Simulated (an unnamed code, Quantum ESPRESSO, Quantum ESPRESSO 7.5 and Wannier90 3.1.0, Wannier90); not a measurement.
# Ballistic channels from Wannier functions: zigzag Ru chain, bond 2.25 Å, width 1.6 Å

Wanted: localised orbitals and the quantum conductance of this wire: zigzag Ru chain, bond 2.25 Å, width 1.6 Å.

Method: plane-wave DFT, PBE, GBRV ultrasoft pseudopotentials (cross-check by the unnamed code with PAW datasets), in Quantum ESPRESSO 7.5 and Wannier90 3.1.0.

## Step 1: Set-up

The cell holds 2 atoms: 2 Ru. Its edges and angles: a = 9.000 Å, b = 8.000 Å, c = 3.164 Å, α = 90.0°, β = 90.0°, γ = 90.0°. Vacuum lies along a and b. The structure's axis is c.

Coordinates:

```cif
data_structure
_symmetry_space_group_name_H-M 'P 1'
_symmetry_Int_Tables_number 1
_cell_length_a 9.0000
_cell_length_b 8.0000
_cell_length_c 3.1639
_cell_angle_alpha 90.000
_cell_angle_beta 90.000
_cell_angle_gamma 90.000
_cell_volume 227.80
loop_
_atom_site_label
_atom_site_type_symbol
_atom_site_fract_x
_atom_site_fract_y
_atom_site_fract_z
_atom_site_occupancy
Ru1 Ru 0.91111 0.00000 0.00000 1
Ru2 Ru 0.08889 0.00000 0.50000 1
```

## Step 2: Self-consistent run

Contents of scf.in:

```
&control
  prefix = 'scf'
  outdir = './out'
  pseudo_dir = './pseudo'
  calculation = 'scf'
  tprnfor = .true.
/
&system
  ibrav = 0
  nat = 2
  ntyp = 1
  ecutwfc = 34
  ecutrho = 170
  occupations = 'smearing'
  smearing = 'mv'
  degauss = 0.005
/
&electrons
  conv_thr = 1e-07
  mixing_beta = 0.4
  electron_maxstep = 120
  mixing_mode = 'local-TF'
/
ATOMIC_SPECIES
  Ru  101.0700  ru_pbe_v1.2.uspp.F.UPF
CELL_PARAMETERS angstrom
  9.00000000000000 0.00000000000000 0.00000000000000
  0.00000000000000 8.00000000000000 0.00000000000000
  0.00000000000000 0.00000000000000 3.16385840391127
ATOMIC_POSITIONS crystal
  Ru  -0.088888888900 0.000000000000 0.000000000000
  Ru  0.088888888900 0.000000000000 0.500000000000
K_POINTS automatic
  1 1 24 0 0 0
```

Started as:

```bash
OMP_NUM_THREADS=1 mpirun -n 2 pw.x -nk 2 -in scf.in > scf.out
```

The log of the run:

```text
Program PWSCF v.7.5 starts
[citation notice left out]

     Parallel version (MPI & OpenMP), running on       2 processor cores
     Number of MPI processes:                 2
     Threads/MPI process:                     1

     MPI processes distributed on     1 nodes
[...]
Current dimensions of program PWSCF are:
     Max number of different atomic species (ntypx) = 10
     Max number of k-points (npk) =  40000
     Max angular momentum in pseudopotentials (lmaxx) =  4
     Message from routine setup:
     using ibrav=0 with symmetry is DISCOURAGED, use correct ibrav instead

     K-points division:     npool     =       2
     Subspace diagonalization in iterative solution of the eigenvalue problem:
     a serial algorithm will be used

     G-vector sticks info
     --------------------
     sticks:   dense  smooth     PW     G-vecs:    dense   smooth      PW
     Sum        3489    2787    829                57537    41157    6637

     Using Slab Decomposition

     bravais-lattice index     =            0
     lattice parameter (alat)  =      17.0075  a.u.
     unit-cell volume          =    1537.2558 (a.u.)^3
     number of atoms/cell      =            2
     number of atomic types    =            1
     number of electrons       =        32.00
     number of Kohn-Sham states=           20
     kinetic-energy cutoff     =      34.0000  Ry
     charge density cutoff     =     170.0000  Ry
     scf convergence threshold =      1.0E-07
     mixing beta               =       0.4000
     number of iterations used =            8  local-TF  mixing
     Exchange-correlation= SLA  PW   PBE  PBE
                           (   1   4   3   4   0   0   0)

     celldm(1)=  17.007535  celldm(2)=   0.000000  celldm(3)=   0.000000
     celldm(4)=   0.000000  celldm(5)=   0.000000  celldm(6)=   0.000000

     crystal axes: (cart. coord. in units of alat)
               a(1) = (   1.000000   0.000000   0.000000 )
               a(2) = (   0.000000   0.888889   0.000000 )
               a(3) = (   0.000000   0.000000   0.351540 )

     reciprocal axes: (cart. coord. in units 2 pi/alat)
               b(1) = (  1.000000  0.000000  0.000000 )
               b(2) = (  0.000000  1.125000  0.000000 )
               b(3) = (  0.000000  0.000000  2.844628 )

     PseudoPot. # 1 for Ru read from file:
     ./pseudo/ru_pbe_v1.2.uspp.F.UPF
     Pseudo is Ultrasoft + core correction, Zval = 16.0
     Generated by new atomic code, or converted to UPF format
     Using radial grid of  967 points,  6 beta functions with:
                l(1) =   0
                l(2) =   0
                l(3) =   1
                l(4) =   1
                l(5) =   2
                l(6) =   2
     Q(r) pseudized with  8 coefficients,  rinner =    1.300   1.300   1.300
                                                       1.300   1.300

     atomic species   valence    mass     pseudopotential
     Ru               16.00   101.07000     Ru( 1.00)

      8 Sym. Ops., with inversion, found ( 4 have fractional translation)

   Cartesian axes

     site n.     atom                  positions (alat units)
         1        Ru     tau(   1) = (  -0.0888889   0.0000000   0.0000000  )
         2        Ru     tau(   2) = (   0.0888889   0.0000000   0.1757699  )

     number of k points=    13  Marzari-Vanderbilt smearing, width (Ry)=  0.0050
                       cart. coord. in units 2pi/alat
        k(    1) = (   0.0000000   0.0000000   0.0000000), wk =   0.0833333
        k(    2) = (   0.0000000   0.0000000   0.1185262), wk =   0.1666667
        k(    3) = (   0.0000000   0.0000000   0.2370523), wk =   0.1666667
        k(    4) = (   0.0000000   0.0000000   0.3555785), wk =   0.1666667
        k(    5) = (   0.0000000   0.0000000   0.4741047), wk =   0.1666667
        k(    6) = (   0.0000000   0.0000000   0.5926308), wk =   0.1666667
        k(    7) = (   0.0000000   0.0000000   0.7111570), wk =   0.1666667
        k(    8) = (   0.0000000   0.0000000   0.8296831), wk =   0.1666667
        k(    9) = (   0.0000000   0.0000000   0.9482093), wk =   0.1666667
        k(   10) = (   0.0000000   0.0000000   1.0667355), wk =   0.1666667
[...]
k(   13) = (   0.0000000   0.0000000  -1.4223140), wk =   0.0833333

     Dense  grid:    57537 G-vectors     FFT dimensions: (  72,  64,  30)

     Smooth grid:    41157 G-vectors     FFT dimensions: (  64,  60,  24)

     Estimated max dynamical RAM per process >     133.58 MB

     Estimated total dynamical RAM >     253.12 MB

     Initial potential from superposition of free atoms

     starting charge      30.0000, renormalised to      32.0000

     negative rho (up, down):  1.561E-01 0.000E+00
     Starting wfcs are   26 randomized atomic wfcs

     total cpu time spent up to now is        2.6 secs

     per-process dynamical memory:    47.8 Mb

     Self-consistent Calculation

     iteration #  1     ecut=    34.00 Ry     beta= 0.40
     Davidson diagonalization with overlap
     ethr =  1.00E-02,  avg # of iterations =  3.1

     negative rho (up, down):  1.798E-01 0.000E+00

     total cpu time spent up to now is        4.5 secs

     total energy              =    -388.03446429 Ry
     estimated scf accuracy    <       6.67460073 Ry

     iteration #  2     ecut=    34.00 Ry     beta= 0.40
[...]
negative rho (up, down):  1.974E-01 0.000E+00

[...]
total energy              =    -387.67507634 Ry
     estimated scf accuracy    <       1.60574691 Ry

     iteration #  3     ecut=    34.00 Ry     beta= 0.40
[...]
negative rho (up, down):  1.851E-01 0.000E+00

[...]
total energy              =    -387.96627418 Ry
     estimated scf accuracy    <       0.06366252 Ry

     iteration #  4     ecut=    34.00 Ry     beta= 0.40
[...]
negative rho (up, down):  1.730E-01 0.000E+00

[...]
total energy              =    -387.97119731 Ry
     estimated scf accuracy    <       0.01414850 Ry

     iteration #  5     ecut=    34.00 Ry     beta= 0.40
[...]
negative rho (up, down):  1.561E-01 0.000E+00

[...]
total energy              =    -387.96950113 Ry
     estimated scf accuracy    <       0.00557185 Ry

     iteration #  6     ecut=    34.00 Ry     beta= 0.40
[...]
negative rho (up, down):  1.488E-01 0.000E+00

[...]
total energy              =    -387.96990134 Ry
     estimated scf accuracy    <       0.00070902 Ry

     iteration #  7     ecut=    34.00 Ry     beta= 0.40
[...]
negative rho (up, down):  1.480E-01 0.000E+00

[...]
total energy              =    -387.97001471 Ry
     estimated scf accuracy    <       0.00020083 Ry

     iteration #  8     ecut=    34.00 Ry     beta= 0.40
[...]
negative rho (up, down):  1.479E-01 0.000E+00

[...]
total energy              =    -387.97003809 Ry
     estimated scf accuracy    <       0.00009394 Ry

     iteration #  9     ecut=    34.00 Ry     beta= 0.40
[...]
negative rho (up, down):  1.478E-01 0.000E+00

[...]
total energy              =    -387.97003391 Ry
     estimated scf accuracy    <       0.00002896 Ry

     iteration # 10     ecut=    34.00 Ry     beta= 0.40
[...]
negative rho (up, down):  1.477E-01 0.000E+00

[...]
total energy              =    -387.97003807 Ry
     estimated scf accuracy    <       0.00000204 Ry

     iteration # 11     ecut=    34.00 Ry     beta= 0.40
[...]
negative rho (up, down):  1.478E-01 0.000E+00

[...]
total energy              =    -387.97003848 Ry
     estimated scf accuracy    <       0.00000106 Ry

     iteration # 12     ecut=    34.00 Ry     beta= 0.40
[...]
negative rho (up, down):  1.478E-01 0.000E+00

[...]
End of self-consistent calculation

          k = 0.0000 0.0000 0.0000 (  5145 PWs)   bands (ev):

   -73.6931 -73.2747 -44.2828 -44.2440 -43.2449 -43.1588 -43.1519 -42.9279
    -6.0090  -4.8969  -4.7484  -3.3789  -2.6648  -2.6162  -1.3484  -0.6982
    -0.4913  -0.3011  -0.2467   1.2686

          k = 0.0000 0.0000 0.1185 (  5155 PWs)   bands (ev):

   -73.6912 -73.2764 -44.2853 -44.2490 -43.2434 -43.1553 -43.1507 -42.9292
    -5.9765  -4.8969  -4.7136  -3.3868  -2.7161  -2.6018  -1.2996  -0.6916
    -0.4895  -0.3413  -0.2153   1.0993

          k = 0.0000 0.0000 0.2371 (  5139 PWs)   bands (ev):

   -73.6856 -73.2814 -44.2929 -44.2634 -43.2389 -43.1470 -43.1452 -42.9328
    -5.8796  -4.8954  -4.6108  -3.4106  -2.8485  -2.5582  -1.1752  -0.6775
    -0.4850  -0.4398  -0.1169   0.8515

          k = 0.0000 0.0000 0.3556 (  5163 PWs)   bands (ev):

   -73.6764 -73.2898 -44.3052 -44.2855 -43.2316 -43.1410 -43.1299 -42.9387
    -5.7204  -4.8885  -4.4465  -3.4513  -3.0232  -2.4845  -1.0151  -0.6669
    -0.5558  -0.4819   0.0538   0.5208

          k = 0.0000 0.0000 0.4741 (  5149 PWs)   bands (ev):

   -73.6637 -73.3013 -44.3215 -44.3129 -43.2216 -43.1327 -43.1115 -42.9470
    -5.5029  -4.8697  -4.2330  -3.5090  -3.2118  -2.3782  -0.8497  -0.6664
    -0.6585  -0.4856   0.1562   0.2951

          k = 0.0000 0.0000 0.5926 (  5153 PWs)   bands (ev):

   -73.6479 -73.3158 -44.3429 -44.3410 -43.2091 -43.1224 -43.0922 -42.9576
    -5.2351  -4.8297  -3.9917  -3.5823  -3.3971  -2.2345  -0.7317  -0.6978
    -0.6781  -0.5026  -0.2079   0.5999

[...]
the Fermi energy is    -0.6796 ev

!    total energy              =    -387.97003841 Ry
     estimated scf accuracy    <       0.00000007 Ry
     smearing contrib. (-TS)   =      -0.00064864 Ry
     internal energy E=F+TS    =    -387.96938977 Ry

     The total energy is F=E-TS. E is the sum of the following terms:
     one-electron contribution =    -636.42391325 Ry
     hartree contribution      =     313.62795284 Ry
     xc contribution           =     -51.50594602 Ry
     ewald contribution        =     -13.66748334 Ry

     convergence has been achieved in  12 iterations

     negative rho (up, down):  1.478E-01 0.000E+00

     Forces acting on atoms (cartesian axes, Ry/au):

     atom    1 type  1   force =     0.03514459    0.00000000    0.00000000
     atom    2 type  1   force =    -0.03514459    0.00000000    0.00000000

     Total force =     0.049702     Total SCF correction =     0.000064

[...]
=------------------------------------------------------------------------------=
   JOB DONE.
=------------------------------------------------------------------------------=
```

Elapsed: 20 s, on 2 MPI ranks of Intel Xeon Platinum 8488C (Sapphire Rapids), shared host; peak memory 0.21 GiB.

Numbers from this step:

* free energy: -5278.6013 eV
* Fermi energy: -0.6796 eV

The program's own clock; routines nest. Time by routine:

```
  routine  wall time (s)  calls
    PWSCF             19      1
electrons          16.15      1
  c_bands           8.61     12
  cegterg           7.79     84
    h_psi            6.7    331
     fftw            6.1  10112
 vloc_psi           6.02    331
 sum_band           2.89     12
  mix_rho           2.68     12
 init_run           2.41      1
     newd           1.46     13
     ffts           1.43   1352
  wfcinit           0.84      1
      fft            0.8    178
```

The run needed 12 iterations to bring the estimated error under 1e-07 Ry; the largest force on any atom, held or free, is 0.90 eV/Å.

## Step 3: Full uniform mesh without symmetry

Wannier90 needs the states on a whole uniform mesh, listed point by point, without symmetry.

Contents of nscf.in:

```
&control
  prefix = 'nscf'
  outdir = './out'
  pseudo_dir = './pseudo'
  calculation = 'nscf'
/
&system
  ibrav = 0
  nat = 2
  ntyp = 1
  ecutwfc = 34
  ecutrho = 170
  occupations = 'smearing'
  smearing = 'mv'
  degauss = 0.005
  nosym = .true.
  noinv = .true.
  nbnd = 40
/
&electrons
  conv_thr = 1e-09
  mixing_beta = 0.4
  electron_maxstep = 120
  mixing_mode = 'local-TF'
  diago_full_acc = .true.
/
ATOMIC_SPECIES
  Ru  101.0700  ru_pbe_v1.2.uspp.F.UPF
CELL_PARAMETERS angstrom
  9.00000000000000 0.00000000000000 0.00000000000000
  0.00000000000000 8.00000000000000 0.00000000000000
  0.00000000000000 0.00000000000000 3.16385840391127
ATOMIC_POSITIONS crystal
  Ru  -0.088888888900 0.000000000000 0.000000000000
  Ru  0.088888888900 0.000000000000 0.500000000000
K_POINTS crystal
12
  0.0000000000 0.0000000000 0.0000000000 0.0833333333
  0.0000000000 0.0000000000 0.0833333333 0.0833333333
  0.0000000000 0.0000000000 0.1666666667 0.0833333333
  0.0000000000 0.0000000000 0.2500000000 0.0833333333
  0.0000000000 0.0000000000 0.3333333333 0.0833333333
  0.0000000000 0.0000000000 0.4166666667 0.0833333333
  0.0000000000 0.0000000000 0.5000000000 0.0833333333
  0.0000000000 0.0000000000 0.5833333333 0.0833333333
  0.0000000000 0.0000000000 0.6666666667 0.0833333333
  0.0000000000 0.0000000000 0.7500000000 0.0833333333
  0.0000000000 0.0000000000 0.8333333333 0.0833333333
  0.0000000000 0.0000000000 0.9166666667 0.0833333333
```

Started as:

```bash
cp -r out/scf.save out/nscf.save
cp out/scf.xml out/nscf.xml
OMP_NUM_THREADS=1 mpirun -n 2 pw.x -nk 1 -in nscf.in > nscf.out
```

The log of the run:

```text
[banner, memory and clock lines left out]
Program PWSCF v.7.5 starts
[citation notice left out]

[...]
bravais-lattice index     =            0
     lattice parameter (alat)  =      17.0075  a.u.
     unit-cell volume          =    1537.2558 (a.u.)^3
     number of atoms/cell      =            2
     number of atomic types    =            1
     number of electrons       =        32.00
     number of Kohn-Sham states=           40
     kinetic-energy cutoff     =      34.0000  Ry
     charge density cutoff     =     170.0000  Ry
     Exchange-correlation= SLA  PW   PBE  PBE
                           (   1   4   3   4   0   0   0)

[...]
PseudoPot. # 1 for Ru read from file:
     ./pseudo/ru_pbe_v1.2.uspp.F.UPF
     Pseudo is Ultrasoft + core correction, Zval = 16.0
     Generated by new atomic code, or converted to UPF format
     Using radial grid of  967 points,  6 beta functions with:
                l(1) =   0
                l(2) =   0
                l(3) =   1
                l(4) =   1
                l(5) =   2
                l(6) =   2
     Q(r) pseudized with  8 coefficients,  rinner =    1.300   1.300   1.300
                                                       1.300   1.300

     atomic species   valence    mass     pseudopotential
     Ru               16.00   101.07000     Ru( 1.00)

     No symmetry found

[...]
number of k points=    12  Marzari-Vanderbilt smearing, width (Ry)=  0.0050
[...]
Dense  grid:    57537 G-vectors     FFT dimensions: (  72,  64,  25)

     Smooth grid:    41157 G-vectors     FFT dimensions: (  64,  60,  24)

     The potential is recalculated from file :
     ./out/nscf.save/charge-density

     negative rho (up, down):  1.494E-01 0.000E+00
     Starting wfcs are   26 randomized atomic wfcs +   14 random wfcs

     Band Structure Calculation
     Davidson diagonalization with overlap

     ethr =  3.13E-12,  avg # of iterations = 46.2

     End of band structure calculation

          k = 0.0000 0.0000 0.0000 (  5145 PWs)   bands (ev):

   -73.6900 -73.2716 -44.2795 -44.2411 -43.2421 -43.1555 -43.1489 -42.9251
    -6.0062  -4.8939  -4.7459  -3.3763  -2.6623  -2.6143  -1.3459  -0.6957
    -0.4887  -0.2985  -0.2452   1.1993   1.2698   2.3604   3.7173   4.7955
     5.2087   5.2100   5.5852   6.6916   7.8419   9.0378   9.7510  10.4366
    10.7228  11.0848  11.1574  11.7990  11.8626  12.3112  12.3799  12.8073

          k = 0.0000 0.0000 0.2371 (  5139 PWs)   bands (ev):

   -73.6825 -73.2783 -44.2896 -44.2605 -43.2361 -43.1440 -43.1418 -42.9300
    -5.8768  -4.8924  -4.6083  -3.4080  -2.8459  -2.5563  -1.1727  -0.6751
    -0.4823  -0.4373  -0.1153   0.8543   1.5365   2.5306   3.8395   4.8616
     5.3108   5.3141   5.7098   6.8601   7.9378   9.1816   9.8566  10.5458
    10.8132  11.1801  11.1933  11.2542  11.8827  11.9522  12.4885  12.8846

[...]
the Fermi energy is    -0.6690 ev
     (compare with:    -0.6796 eV, computed in scf)

[...]
```

It took 21 s on 2 MPI ranks; peak memory 0.14 GiB.

Read from the output:

```
Fermi energy : -0.669 eV
```

The program's own clock; routines nest. Time by routine:

```
     routine  wall time (s)  calls
       PWSCF          20.65      1
   electrons          19.34      1
     c_bands          19.34      1
     cegterg          18.66     34
       h_psi          11.97    601
    vloc_psi          10.97    601
        fftw           9.84  22604
     cdiaghg           1.21    567
    init_run           1.13      1
h_psi:calbec           0.56    601
      calbec           0.55    601
      hinit0           0.52      1
     potinit           0.45      1
         fft           0.45     13
```

(Continued in part 2 of 5.)

[Logs are printed without paths, hosts, clocks, repeated set-up lines and the standing remarks that a program may print on its own settings, such as how far it seeks lower states.]

[Hosts, paths, dates, database ids (printed as entryN), source tags and the programs' standing remarks are cut or masked in the printed files.]

[Maps of the electrostatic potential energy from the unnamed code leave out the sawtooth potential of an applied field or a dipole correction, so their vacuum need not be flat; planar profiles and work functions include it.]
